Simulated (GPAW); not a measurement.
# A GW chain in GPAW: PtSeS (1T monolayer)

How does a plane-wave GW calculation on PtSeS (1T monolayer) run from the first input to the gap?

Main program and level: GPAW 26.7.0; LDA and many-body steps on it, plane waves.

### 1. Starting point

The cell holds 3 atoms: 1 Pt, 1 S and 1 Se. Its edges and angles: a = 3.660 Å, b = 3.660 Å, c = 13.600 Å, α = 90.0°, β = 90.0°, γ = 120.0°. It derives from PtSeS. Vacuum lies along c.

Coordinates:

```
Pt S Se
1.0
     3.66000    0.00000    0.00000
    -1.83000    3.16965    0.00000
     0.00000    0.00000   13.60000
Pt S Se
1 1 1
Direct
  0.00000 0.00000 0.50000
  0.33333 0.66667 0.59412
  0.66667 0.33333 0.40588
```

The start is a generated structure, not a measured one. Spin-orbit coupling is left out unless a step names it.

### 2. Relaxation

This step: GPAW 26.7.0; DFT, LDA, plane waves, PAW.

A relaxation at this level of theory: leftover forces would pass straight into the levels.

File run.py:

```python
import json
import numpy as np
from gpaw.mpi import world
from ase import Atoms
from ase.constraints import FixSymmetry
from ase.filters import FrechetCellFilter
from ase.optimize import BFGS
from gpaw import GPAW, PW, FermiDirac

atoms = Atoms(['Pt', 'S', 'Se'],
    cell=[[3.6600000000, 0.0000000000, 0.0000000000],
      [-1.8300000000, 3.1696529779, 0.0000000000],
      [0.0000000000, 0.0000000000, 13.6000000000]],
    scaled_positions=[[0.0000000000, 0.0000000000, 0.5000000000],
      [0.3333333333, 0.6666666667, 0.5941176470],
      [0.6666666667, 0.3333333333, 0.4058823530]],
    pbc=(True, True, False))
atoms.set_constraint(FixSymmetry(atoms))
atoms.calc = GPAW(mode=PW(550),
    xc='LDA',
    kpts={'size': (9, 9, 1), 'gamma': True},
    occupations=FermiDirac(0.02),
    convergence={'density': 1e-5},
    txt='relax.txt')
steps = []
opt = BFGS(FrechetCellFilter(atoms, mask=[1, 1, 0, 0, 0, 1]), logfile='bfgs.log')
opt.attach(lambda: steps.append([atoms.get_potential_energy(), atoms.cell[:], atoms.positions.copy(), atoms.get_forces()]))
converged = opt.run(fmax=0.03, steps=50)
res = {'converged': bool(converged), 'steps': steps, 'cell': atoms.cell[:], 'frac': atoms.get_scaled_positions()}

if world.rank == 0:
    with open('result.json', 'w') as f:
        json.dump(res, f, default=lambda x: x.tolist())
```

Run with:

```sh
mpirun -n 8 gpaw python run.py
```

Numbers of over 12 decimals in the logs are rounded to 6 here.

The program printed:

```text
Step     Time          Energy          fmax
BFGS:    0       -17.611063        1.271186
BFGS:    1       -17.667447        0.912534
BFGS:    2       -17.724878        0.232828
[...]
BFGS:    6       -17.727486        0.072450
BFGS:    7       -17.727683        0.019282
```

Run time: 2.1 min. Hardware: 8 MPI ranks of Arm Neoverse V1, shared host; peak memory 1.7 GiB.

The steps of the relaxation:

```
step  energy less that of the first step (eV)  largest force (eV/Å)
   1                                   0.0000                1.2712
   2                                  -0.0564                0.9125
   3                                  -0.1138                0.2328
   4                                  -0.1155                0.0528
   5                                  -0.1157                0.0483
   6                                  -0.1163                0.0814
   7                                  -0.1164                0.0725
   8                                  -0.1166                0.0193
```

The atoms that moved most (Å):

```
atom     dx     dy      dz  length
  S2  0.000  0.000  -0.047   0.047
 Pt1  0.000  0.000   0.045   0.045
```

The relaxed structure:

```
Pt S Se
1.0
     3.58478    0.00000    0.00000
    -1.79239    3.10451    0.00000
     0.00000    0.00000   13.60000
Pt S Se
1 1 1
Direct
  0.00000 0.00000 0.50333
  0.33333 0.66667 0.59064
  0.66667 0.33333 0.40604
```

### 3. Ground state

The ground-state density comes first.

File run.py:

```python
import json
import numpy as np
from gpaw.mpi import world
from ase import Atoms
from gpaw import GPAW, PW, FermiDirac

atoms = Atoms(['Pt', 'S', 'Se'],
    cell=[[3.5847789864, 0.0000000000, 0.0000000000],
      [-1.7923894932, 3.1045096691, 0.0000000000],
      [0.0000000000, 0.0000000000, 13.6000000000]],
    scaled_positions=[[0.0000000000, 0.0000000000, 0.5033262179],
      [0.3333333333, 0.6666666667, 0.5906378136],
      [0.6666666667, 0.3333333333, 0.4060377011]],
    pbc=(True, True, False))
calc = GPAW(mode=PW(450),
    xc='LDA',
    kpts={'size': (12, 12, 1), 'gamma': True},
    occupations=FermiDirac(0.001),
    nbands=-7,
    convergence={'density': 1e-6, 'bands': -3},
    maxiter=100,
    txt='gs.txt')
atoms.calc = calc
res = {'energy': atoms.get_potential_energy(), 'forces': atoms.get_forces(), 'stress': atoms.get_stress()}
kpts = calc.get_ibz_k_points()
res['kpts'] = kpts
res['eigenvalues'] = [calc.get_eigenvalues(kpt=k) for k in range(len(kpts))]
res['n_electrons'] = calc.get_number_of_electrons()
calc.write('gs.gpw')

if world.rank == 0:
    with open('result.json', 'w') as f:
        json.dump(res, f, default=lambda x: x.tolist())
```

Run with:

```sh
mpirun -n 8 gpaw python run.py
```

The program printed:

```text
__  _  _
 | _ |_)|_||  |
 |__||  | ||/\| - 26.7.0

Input parameters:
  mode=PW(ecut=450.000000),
  convergence={'density': 1e-06, 'bands': -3},
  kpts=MonkhorstPack(size=(12, 12, 1), gamma=True),
  maxiter=100,
  nbands=-7,
  occupations=Occupations(name='fermi-dirac', width=0.001, fixmagmom=False),
  xc=XC(name='LDA')
  [... matrices ...]
Diagonalizing LCAO Hamiltonian
Converting LCAO to pw mode

         S

       Pt
            Se

Atoms  # Å, Bohr magnetons
|   | symbol |         x |        y |        z |    initial magnetic moments |
| 0 |     Pt |  0.000000 | 0.000000 | 6.845237 | ( 0.0000,  0.0000,  0.0000) |
| 1 |      S | -0.000000 | 2.069673 | 8.032674 | ( 0.0000,  0.0000,  0.0000) |
| 2 |     Se |  1.792389 | 1.034837 | 5.522113 | ( 0.0000,  0.0000,  0.0000) |

Unit cell  # Å
| periodic |         x |        y |         z |   lengths |     angles |
|      yes |  3.584779 | 0.000000 |  0.000000 |  3.584779 |  90.000000 |
|      yes | -1.792389 | 3.104510 |  0.000000 |  3.584779 |  90.000000 |
|       no |  0.000000 | 0.000000 | 13.600000 | 13.600000 | 120.000000 |

Number of symmetries: 6
Symmetry operations  # r_c * U_cc + t_c -> r_c
|   | kind |            matrix            |
| 0 |  σ   |  1, 1, 0,  0,-1, 0,  0, 0, 1 |
| 1 |  E   |  1, 0, 0,  0, 1, 0,  0, 0, 1 |
| 2 |  C3  |  0, 1, 0, -1,-1, 0,  0, 0, 1 |
| 3 |  σ   |  0,-1, 0, -1, 0, 0,  0, 0, 1 |
| 4 |  σ   | -1, 0, 0,  1, 1, 0,  0, 0, 1 |
| 5 |  C3  | -1,-1, 0,  1, 0, 0,  0, 0, 1 |

BZ-sampling:
  Number of BZ points: 144
  Number of IBZ points: 19

  Monkhorst-Pack size: [12, 12, 1]
  Monkhorst-Pack shift: [0.041667, 0.041667, 0.0]

K-points  # in reciprocal-cell coordinates
|     |                                coordinates |     weight |
|   0 | ( -0.00000000,  -0.00000000,   0.00000000) | 0.00694444 |
|   1 | (  0.08333333,  -0.00000000,   0.00000000) | 0.04166667 |
|   2 | (  0.16666667,  -0.08333333,   0.00000000) | 0.04166667 |
|   3 | (  0.16666667,  -0.00000000,   0.00000000) | 0.04166667 |
|   4 | (  0.25000000,  -0.08333333,   0.00000000) | 0.08333333 |
|   5 | (  0.25000000,  -0.00000000,   0.00000000) | 0.04166667 |
|   6 | (  0.33333333,  -0.16666667,   0.00000000) | 0.04166667 |
|   7 | (  0.33333333,  -0.08333333,   0.00000000) | 0.08333333 |
|   8 | (  0.33333333,  -0.00000000,   0.00000000) | 0.04166667 |
|   9 | (  0.33333333,   0.33333333,   0.00000000) | 0.01388889 |
| ... |                                            |            |
|  18 | (  0.50000000,   0.50000000,   0.00000000) | 0.02083333 |

Plane wave coefficients: 3299
Cutoff: 450.000000 eV

Spin-components: 1 (collinear spins)
Bands:           21
Projectors:      16
Spin-degeneracy: 2
Datatype:        complex128

  Storage: CPU
  Wave functions: 21_060_816 bytes (2_632_602 per core)
  Projectors: 28_081_088 bytes (3_510_136 per core)
  [... matrices ...]
Parallelization:
  kpt:    4
  domain: 2
  band:   1

Density:
  Valence electrons: 28.0
  Components: 1
  Grid points: [18 18 70]
  Charge: 0.0  # |e|

Potential:
  Grid points: [18 18 70]

species:
  Pt:
    name:    Platinum
    Z:       78.0
    valence: 16
    core:    62
    charge:  0.0  # [|e|]
    compensation charges:
      type: gauss
      rc: 0.41  # [Å]
      lmax: 2
    cutoffs:
      filter: 2.26  # [Å]
      core: 2.26  # [Å]
    projectors
    | kind |    occ | energy [eV] | rcut [Å] |
    |   6s |  1.000 |      -5.930 |    1.307 |
    |   5p |  6.000 |     -56.318 |    1.371 |
    |   6p |  0.000 |      -0.962 |    1.371 |
    |   5d |  9.000 |      -6.387 |    1.307 |
    |    s |        |      21.281 |    1.307 |
    |    d |        |      20.825 |    1.307 |

    Using partial waves for Pt as LCAO basis

  S:
    name:    Sulfur
    Z:       16.0
    valence: 6
    core:    10
    charge:  0.0  # [|e|]
    compensation charges:
      type: gauss
      rc: 0.24  # [Å]
      lmax: 2
    cutoffs:
      filter: 1.77  # [Å]
      core: 1.66  # [Å]
    projectors
    | kind |    occ | energy [eV] | rcut [Å] |
    |   3s |  2.000 |     -17.278 |    0.974 |
    |   3p |  4.000 |      -7.106 |    0.979 |
    |    s |        |       9.933 |    0.974 |
    |    p |        |      20.105 |    0.979 |
    |    d |        |       0.000 |    0.900 |

    Using partial waves for S as LCAO basis

  Se:
    name:    Selenium
    Z:       34.0
    valence: 6
    core:    28
    charge:  0.0  # [|e|]
    compensation charges:
      type: gauss
      rc: 0.27  # [Å]
      lmax: 2
    cutoffs:
      filter: 1.77  # [Å]
      core: 2.67  # [Å]
    projectors
    | kind |    occ | energy [eV] | rcut [Å] |
    |   4s |  2.000 |     -17.472 |    0.847 |
    |   4p |  4.000 |      -6.656 |    1.005 |
    |    s |        |       9.739 |    0.847 |
    |    p |        |      20.555 |    1.005 |
    |    d |        |       0.000 |    0.847 |

    Using partial waves for Se as LCAO basis

Reference energy: -576938.506453  # eV

eigensolver:
  PPCG
  Converge bands: -3
  niter=2

density mixing:
  MSR1-Mixer
  Pratt-step length: 0.05
  Maximum mixing coefficient: 0.75
  Old densities: 10
  SVD Regularization: 0.005
  Good broyden scale: 1.0
  Trust region scale: 1.0
  Backstep threshold: 4.0
  History deletion threshold: 6.0
  Fourier metric: weight=20.0, sigma=0.015

occupation numbers:
  Fermi-Dirac:
    width: 0.0010  # eV

poisson solver:
  ecut: 3600.000000  # eV

xc functional:
  name: None

Initialization done in: 5.095 s

convergence criteria:
- Maximum integral of absolute [dens]ity change: 1e-06 electrons / valence electron
- Maximum [total energy] change in last 3 cyles: 0.0005 eV / valence electron
- Maximum integral of absolute [eigenst]ate change: 4e-08 eV^2 / valence electron
maximum number of iterations: 100

SCF iterations
|iter     |     time |      energy | eigst |  dens |
|iter:   1|  |  -19.019934 | +0.76 |       |
|iter:   2|  |  -18.603754 | -0.57 | -1.09 |
|iter:   3|  |  -17.783706 | -0.87 | -1.15 |
|iter:   4|  |  -17.765035 | -1.64 | -1.61 |
|iter:   5|  |  -17.742330 | -1.53 | -1.76 |
|iter:   6|  |  -17.709938 | -2.31 | -1.88 |
|iter:   7|  |  -17.709451 | -3.74 | -2.71 |
|iter:   8|  |  -17.709433c| -4.69 | -3.17 |
|iter:   9|  |  -17.709436c| -5.48 | -3.94 |
|iter:  10|  |  -17.709436c| -6.15 | -4.56 |
|iter:  11|  |  -17.709437c| -6.69 | -4.91 |
|iter:  12|  |  -17.709437c| -7.27 | -5.40 |
|iter:  13|  |  -17.709437c| -7.60c| -6.29c|

Converged in 13 steps
SCF loop duration: 43.051 s (3.312 s/step)
Energy contributions relative to reference atoms: (reference = -576938.506453)
  [... matrices ...]
Energy contributions:
  Kinetic:           7.410037
  Coulomb:          -9.089310
  Zero:             -0.550245
  External:          0.000000
  Xc:              -15.479919
  Entropy:          -0.000000
  Spinorbit:         0.000000
  ----------------------------
  Free energy:     -17.709437
  Extrapolated:    -17.709437

dipole moment: (-5.744916, -11.041034, -0.064607)  # |e|*Ang

Fermi level: 0.204
Eigenvalues  # (at kpt = [-0.000, -0.000, 0.000])
| band index |      eig [eV] | occ [0-2] |
|          0 |       -54.236 |     2.000 |
|        ... |               |           |
|          6 |        -6.917 |     2.000 |
|          7 |        -6.675 |     2.000 |
|          8 |        -4.352 |     2.000 |
|          9 |        -4.351 |     2.000 |
|         10 |        -2.467 |     2.000 |
|         11 |        -1.901 |     2.000 |
|         12 |        -1.369 |     2.000 |
|         13 |        -1.369 |     2.000 |
|         14 |         1.989 |     0.000 |
[...]
|         19 |         5.298 |     0.000 |
|         20 |         7.354 |     0.000 |

Gap: 1.522 eV
Transition (v -> c):
  (s=0, k=6, n=13, [0.33, -0.17, 0.00]) -> (s=0, k=5, n=14, [0.25, -0.00, 0.00])
Direct/indirect transitions are different
Direct gap: 1.702 eV
Transition at: (s=0, k=4, n=13, [0.25, -0.08, 0.00])
vacuum-level: 4.931  # V

Forces  # eV/Ang
|        x |       y |        z |
|  0.00000 | 0.00000 |  0.01788 |  # Pt   0
| -0.00000 | 0.00000 | -0.00011 |  # S    1
|  0.00000 | 0.00000 | -0.01781 |  # Se   2

Force computation time: 0.146  # s

Stress tensor  # eV/Ang^3
|         x |         y |        z |
|  0.000406 | -0.000000 | 0.000000 |
| -0.000000 |  0.000406 | 0.000000 |
|  0.000000 |  0.000000 | 0.000680 |

Stress computation time: 1.394  # s

# Writing to gs.gpw (mode='')
  [... matrices ...]
```

Elapsed: 57 s, on 8 MPI ranks; peak memory 1.3 GiB; 3.1 min of CPU time.

Numbers from this step:

- total energy: -17.71 eV
- gap: 1.522 eV
- k of the valence top: 0.3333, -0.1667, 0
- k of the conduction bottom: 0.25, 0, 0
- least direct gap: 1.702 eV

The gap is indirect, with the least direct gap 0.18 eV higher.

### 4. Bands along the symmetry lines

Levels along a band path, at the cheap level, show where the edges lie and whether the meshes to come will hold them.

File run.py:

```python
import json
import numpy as np
from gpaw.mpi import world
from gpaw import GPAW

path = [[0.000000, 0.000000, 0.000000],
    [0.062500, 0.000000, 0.000000],
    [0.125000, 0.000000, 0.000000],
    [0.187500, 0.000000, 0.000000],
    [0.250000, 0.000000, 0.000000],
    [0.312500, 0.000000, 0.000000],
    [0.375000, 0.000000, 0.000000],
    [0.437500, 0.000000, 0.000000],
    [0.500000, 0.000000, 0.000000],
    [0.479167, 0.041667, 0.000000],
    [0.458333, 0.083333, 0.000000],
    [0.437500, 0.125000, 0.000000],
    [0.416667, 0.166667, 0.000000],
    [0.395833, 0.208333, 0.000000],
    [0.375000, 0.250000, 0.000000],
    [0.354167, 0.291667, 0.000000],
    [0.333333, 0.333333, 0.000000],
    [0.291667, 0.291667, 0.000000],
    [0.250000, 0.250000, 0.000000],
    [0.208333, 0.208333, 0.000000],
    [0.166667, 0.166667, 0.000000],
    [0.125000, 0.125000, 0.000000],
    [0.083333, 0.083333, 0.000000],
    [0.041667, 0.041667, 0.000000],
    [0.000000, 0.000000, 0.000000]]
calc = GPAW('gs.gpw').fixed_density(kpts=path,
    symmetry='off',
    nbands=24,
    convergence={'bands': 20},
    txt='bands.txt')
res = {}
kpts = calc.get_ibz_k_points()
res['kpts'] = kpts
res['eigenvalues'] = [calc.get_eigenvalues(kpt=k) for k in range(len(kpts))]
res['n_electrons'] = calc.get_number_of_electrons()

if world.rank == 0:
    with open('result.json', 'w') as f:
        json.dump(res, f, default=lambda x: x.tolist())
```

Run with:

```sh
mpirun -n 8 gpaw python run.py
```

The program printed:

```text
Diagonalizing LCAO Hamiltonian
Converting LCAO to pw mode
convergence criteria:
- Maximum integral of absolute [eigenst]ate change: 4e-08 eV^2 / valence electron
maximum number of iterations: 100

SCF iterations
|iter     |     time |      energy | eigst |  dens |
|iter:   1|  |             | +1.27 |       |
|iter:   2|  |             | +0.07 |       |
|iter:   3|  |             | -1.28 |       |
[...]
|iter:  10|  |             | -6.60 |       |
|iter:  11|  |             | -7.16 |       |
|iter:  12|  |             | -7.69c|       |
SCF steps: 12
  __  _  _
 | _ |_)|_||  |
 |__||  | ||/\| - 26.7.0

Input parameters:
  mode=PW(ecut=450.000000),
  convergence={'bands': 20},
  gpts=array([18, 18, 70]),
  kpts=KPoints(kpts=array([[0.      , 0.      , 0.      ],
         [0.0625  , 0.      , 0.      ],
         [0.125   , 0.      , 0.      ],
         [0.1875  , 0.      , 0.      ],
[...]
[0.479167, 0.041667, 0.      ],
         [0.458333, 0.083333, 0.      ],
[...]
[0.416667, 0.166667, 0.      ],
[...]
[0.25    , 0.25    , 0.      ],
[...]
[0.125   , 0.125   , 0.      ],
         [0.083333, 0.083333, 0.      ],
         [0.041667, 0.041667, 0.      ],
         [0.      , 0.      , 0.      ]])),
  maxiter=100,
  nbands=24,
  occupations=Occupations(name='fermi-dirac', width=0.001, fixmagmom=False),
  parallel={},
  symmetry=Symmetry(point_group=False, time_reversal=False),
  xc=XC(name='LDA')
  [... matrices ...]
timing:  # [seconds]
  Total: 0.095  # ━━━━━━━━━━━━━━━━━━━━━━━━━━━━━━━━━━━━━━━━━━━━━━━━━━━━━━━━━━━
```

It took 68 s on 8 MPI ranks; peak memory 1.4 GiB; 3.5 min of CPU time.

Numbers from this step:

```yaml
gap: 1.513 eV
k_of_the_valence_top: 0.125, 0.125, 0
k_of_the_conduction_bottom: 0.25, 0, 0
least_direct_gap: 1.696 eV
```

The gap is 1.513 eV, −0.010 eV from the run before at this level.

The electronic bands at the labelled points (eV, zero at the top of the highest filled band):

```
  point  band 11  band 12  band 13  band 14  band 15  band 16  band 17  band 18
      Γ    -1.23    -0.66    -0.13    -0.13     3.23     3.23     4.88     5.56
halfway    -2.27    -0.64    -0.41    -0.20     1.51     2.74     5.82     6.32
      M    -2.42    -2.01    -1.99    -1.44     2.67     2.94     5.04     6.28
halfway    -2.62    -2.34    -1.34    -0.87     2.03     2.51     5.85     7.48
      K    -2.85    -2.31    -1.06    -0.79     1.67     2.19     6.53     8.45
halfway    -2.32    -0.93    -0.70    -0.01     1.84     2.02     6.50     6.83
      Γ    -1.23    -0.66    -0.13    -0.13     3.23     3.23     4.88     5.56
```

### 5. Empty states on the mesh, 12×12×1 mesh, 255 bands

The sums over transitions need many empty states on a uniform mesh; this step solves for them.

File run.py:

```python
import json
import numpy as np
from gpaw.mpi import world
from gpaw import GPAW

calc = GPAW('gs.gpw').fixed_density(kpts={'size': (12, 12, 1), 'gamma': True},
    parallel={'domain': 1, 'band': 1},
    txt='nscf.txt')
calc.diagonalize_full_hamiltonian(nbands=255)
calc.write('full.gpw', mode='all')
res = {}
kpts = calc.get_ibz_k_points()
res['kpts'] = kpts
res['eigenvalues'] = [calc.get_eigenvalues(kpt=k) for k in range(len(kpts))]
res['n_electrons'] = calc.get_number_of_electrons()

if world.rank == 0:
    with open('result.json', 'w') as f:
        json.dump(res, f, default=lambda x: x.tolist())
```

Run with:

```sh
mpirun -n 8 gpaw python run.py
```

The program printed:

```text
Diagonalizing LCAO Hamiltonian
Converting LCAO to pw mode
convergence criteria:
- Maximum integral of absolute [eigenst]ate change: 4e-08 eV^2 / valence electron
maximum number of iterations: 100

SCF iterations
|iter     |     time |      energy | eigst |  dens |
|iter:   1|  |             | +0.75 |       |
|iter:   2|  |             | -0.46 |       |
|iter:   3|  |             | -1.60 |       |
[...]
|iter:  10|  |             | -6.60 |       |
|iter:  11|  |             | -7.12 |       |
|iter:  12|  |             | -7.55c|       |
SCF steps: 12
  __  _  _
 | _ |_)|_||  |
 |__||  | ||/\| - 26.7.0

Input parameters:
  mode=PW(ecut=450.000000),
  convergence={'density': 1e-06, 'bands': -3},
  gpts=array([18, 18, 70]),
  kpts=MonkhorstPack(size=(12, 12, 1), gamma=True),
  maxiter=100,
  nbands=21,
  occupations=Occupations(name='fermi-dirac', width=0.001, fixmagmom=False),
  parallel={'domain': 1, 'band': 1},
  xc=XC(name='LDA')
Matrix size: 3299x3299
# Writing to full.gpw (mode='all')
  [... matrices ...]

timing:  # [seconds]
  Total: 204.962  # ━━━━━━━━━━━━━━━━━━━━━━━━━━━━━━━━━━━━━━━━━━━━━━━━━━━━━━━━━
```

The job ended after 3.7 min (8 MPI ranks; peak memory 7.9 GiB; 24 min of CPU time).

This step gave:

```yaml
gap: 1.522 eV
k_of_the_valence_top: 0.3333, -0.1667, 0
k_of_the_conduction_bottom: 0.25, 0, 0
least_direct_gap: 1.702 eV
k_points_computed: 19
lowest_point_of_the_top_converged_band_above_the_valence_top: 76.7539 eV
```

On this mesh the gap is 1.522 eV.

(Part 1 of 2 ends here.)

[Paths, hosts, dates, memory and timing lines, banners, echoed tables and standing remarks are left out of the program output.]

[Logs are printed without paths, hosts, clocks, repeated set-up lines and the standing remarks that a program may print on its own settings, such as how far it seeks lower states.]

[Runs of the session that timed out or met a known fault of the program may be left out.]

[Hosts, paths, dates, database ids (printed as entryN), source tags and the programs' standing remarks are cut or masked in the printed files.]
